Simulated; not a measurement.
# Settings and their price: random alloy of the monolayer 2H MoS2-MoSe2 line, x = 0.24 (75 atoms)

The cell holds 75 atoms: 25 Mo, 38 S and 12 Se. Its edges and angles: a = 16.075 Å, b = 16.075 Å, c = 18.500 Å, α = 90.0°, β = 90.0°, γ = 120.0°. It derives from MoS2 (monolayer 2H MoS2-MoSe2) and MoSe2, repeated 5×5×1. Monolayer 2H MoS2-MoSe2: 75 atoms, 12 of 50 S sites given to Se at random, cell and internal coordinates interpolated linearly between the end members (Vegard's rule); not relaxed, displaced by a Gaussian of 0.02 Å. Lattice constants are starting values near those of PBE. Vacuum lies along c.

Geometry: as built.

Reference run: Kohn-Sham DFT, PBE, PAW (set soft_2), plane waves, cutoff 420 eV, Γ point, fermi-dirac smearing of 0.025 eV.

```
r.m.s. force component                           : 0.804 eV/Å
gap (highest filled to lowest empty level) : 1.914 eV
SCF cycles                                       : 13
time                                             : 47 s on 4 threads of Intel Xeon Platinum 8488C (Sapphire Rapids), shared host
```

Q: Estimate how much each variant changes the results, and its time and memory.
- functional HSE06
- functional LDA
- functional PBEsol

Each row is set against the plane-wave reference (Kohn-Sham DFT, PBE, PAW (set soft_2), plane waves; r.m.s. force component 0.804 eV/Å). Times are for 4 threads of Intel Xeon Platinum 8488C (Sapphire Rapids), shared host. The reference's time includes grids, which some other runs skip.

| run | Δ force, r.m.s. (meV/Å) | share of r.m.s. force (%) | Δ gap (eV) | cycles | time | host memory (GiB) |
| --- | --- | --- | --- | --- | --- | --- |
| reference | - | - | - | 13 | 47 s | 5.2 |
| functional HSE06 | 255 | 31.8 | 0.619 | 35 | 15 min | 12 |
| functional LDA | 296 | 36.8 | -0.0179 | 13 | 42 s | 4.9 |
| functional PBEsol | 178 | 22.1 | -0.0049 | 14 | 45 s | 5.2 |

Among the changes of functional, dispersion, potentials or spin set against this reference, functional LDA moves the forces most, by 296 meV/Å r.m.s. (37 %). The gap changes by +0.62 eV with HSE06. 

[Logs are printed without paths, hosts, clocks, repeated set-up lines and the standing remarks that a program may print on its own settings, such as how far it seeks lower states.]

[Hosts, paths, dates, database ids (printed as entryN), source tags and the programs' standing remarks are cut or masked in the printed files.]
